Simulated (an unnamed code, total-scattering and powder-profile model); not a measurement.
# Cell from a noisy scan: NaHCl2

Simulated profile: kinematic lines, pseudo-Voigt shape with a Gaussian part from the instrument and a Lorentzian part 0.9λ/(D cos θ) + 4ε tan θ from the sample; no absorption or asymmetry.

Set-up: Cu Kα1 X-rays, λ = 1.5406 Å; 5° to 70° in steps of 0.01°; instrument width H² = U tan²θ + V tan θ + W with U = 0.0225, V = -0.00708, W = 0.00477 deg²; strongest peak 100000 counts, Poisson noise, background 1 % of it at low angle. The phase is pure NaHCl2. The structure is made up (other elements in a known structure type) and was relaxed with DFT (PBE) in that symmetry; it need not be stable. Peaks picked from the smoothed scan:

```
2θ (°)  height  FWHM (°)
14.941    32.2     0.175
24.222    56.1     0.180
25.750   100.0     0.188
30.145    12.1     0.195
31.175     4.7     0.184
34.734    89.2     0.200
41.654    54.6     0.213
42.975    30.6     0.206
44.494     8.2     0.205
48.767     4.1     0.202
49.618     9.8     0.227
52.270     8.7     0.232
55.322    14.9     0.239
57.312     9.2     0.245
61.395     7.0     0.262
62.646     4.2     0.323
66.035     2.3     0.207
66.731     5.4     0.274
```

Picked widths are read at half the prominence, so those of peaks with close neighbours or at the end of the range are artefacts.

**Task.** Index the well-separated peaks and refine the cell.

On hexagonal axes (1/d² = 4(h² + hk + k²)/(3a²) + l²/c²) the peaks free of neighbours at other d are 14.941° = 003, 24.222° = 101, 25.750° = 012, 30.145° = 006, 31.175° = 104, 34.734° = 015, 41.654° = 110, 42.975° = 107, 44.494° = 113, 48.767° = 021, 49.618° = 202, 52.270° = 116, 55.322° = 205, 57.312° = 1 0 10, 61.395° = 027, 66.035° = 211, 66.731° = 122. Least squares on the picked positions gives a = 4.3329 Å, c = 17.7735 Å, r.m.s. 0.0020° in 2θ. The other picked peaks are weak, overlap or lie at the end of the range, and are left out of the fit.

The simulation used a = 4.3329 Å, c = 17.7739 Å in R-3m, with crystallites of 60 nm and microstrain 0.0005; 21 lines above 0.2 % of the strongest lie in the range and 18 maxima were picked. The fitted edges miss the true ones by up to 0.0004 Å.

All indices obey -h+k+l=3n, so the lattice is rhombohedrally centred (R). The space group sets no further condition on zones or rows. Absences alone leave R3, R-3, R32, R3m and R-3m; intensities must choose among them.

Cost of the run (unnamed code, cell relaxation, PBE, NaHCl2, 4 atoms, k-mesh 8×8×8, cutoff 420 eV): 4.8 s of wall time on 4 threads of Intel Xeon Platinum 8488C (Sapphire Rapids), shared host.

[Logs are printed without paths, hosts, clocks, repeated set-up lines and the standing remarks that a program may print on its own settings, such as how far it seeks lower states.]

[A formula made up here can match a known compound.]
